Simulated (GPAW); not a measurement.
## honeycomb SbBi monolayer: dipole along the normal against field, fitted and tested on a withheld row

System: honeycomb SbBi monolayer, 1 Bi and 1 Sb in the cell. Cell as run: a = 4.232, b = 4.232, c = 15.680 Å, angles 90.0, 90.0, 120.0°, 2 atoms. From the study “honeycomb SbBi monolayer in an electric field”.

Method: GPAW, PAW setups; layer in a repeated cell with vacuum, relaxation of atoms and in-plane cell; induced dipole against applied field (GPAW 26.7.0). Settings shared by all rows: cutoff 400 eV. The levels nearest the Fermi level on the mesh lie 1.00 eV apart, so the slab is gapped there: the smearing puts the Fermi level inside the gap, and from either face the ionisation energy is the work function plus 0.51 eV. Both are Kohn-Sham levels on the mesh, and semilocal gaps are too small, so the affinity tends to come out too large and the ionisation energy too small. The relaxation of atoms and cell ran in a fully periodic cell without the dipole layer, so the atoms of this polar layer felt a small spurious field. The layer's cell and atoms come from the relaxation; spin-orbit coupling and temperature are left out.

Computed values, one withheld:

| field (V/Å) | dipole along the normal (e·Å) |
| --- | --- |
| -0.2 | -0.1271 |
| -0.1 | -0.0874 |
| -0.05 | -0.0675 |
| 0 | -0.0478 |
| 0.05 | -0.0277 |
| 0.1 | ? |
| 0.2 | 0.0322 |
| 0.3 | 0.0723 |

Q: Fit the rows given and predict the dipole along the normal at field = 0.1 V/Å.

**Law.** In a weak field the induced dipole is proportional to the field, so the points should lie on a straight line whose intercept is the permanent dipole. In symbols, p = c0 + c1 F, with dipole along the normal in e·Å.

**Fit.** Least squares on 7 rows: the means are 0.0285714 for F and -0.0361429 for the value; the sums about the means are Sxx = 0.179286 and Sxy = 0.0715086. So c1 = Sxy/Sxx = 0.398853 and c0 = -0.0361429 − c1 × 0.0285714 = -0.047539.

| field (V/Å) | computed | fit | computed − fit |
| --- | --- | --- | --- |
| -0.2 | -0.1271 | -0.12731 | 0.00021 |
| -0.1 | -0.0874 | -0.08742 | 0.00002 |
| -0.05 | -0.0675 | -0.06748 | -0.00002 |
| 0 | -0.0478 | -0.04754 | -0.00026 |
| 0.05 | -0.0277 | -0.02760 | -0.00010 |
| 0.2 | 0.0322 | 0.03223 | -0.00003 |
| 0.3 | 0.0723 | 0.07212 | 0.00018 |

The slope, 0.399 e Å²/V, is the response of the cell; times 14.40 eV Å it is a polarisability volume α of 5.74 Å³. Over the cell's area of 15.51 Å², 4πα/A = 4.65 Å, which in a slab model is d (1 − 1/ε).

**Prediction.** At field = 0.1 V/Å the law predicts -0.00765 e·Å. The computed value is -0.0078 e·Å, 0.00015 below the prediction. The row lies between fitted rows, so this is an interpolation. The miss is about equal to the rms residual of the fit, 0.00015.

Wall times in the study that this comes from, which may hold more runs than are used here (GPAW, whole script, PBE, BiSb, 2 atoms, k-mesh 9×9, cutoff 400 eV): 8 runs, 19 to 63 s each, on 1 thread of Arm Neoverse V2, shared host.

[Hosts, paths, dates, database ids (printed as entryN), source tags and the programs' standing remarks are cut or masked in the printed files.]
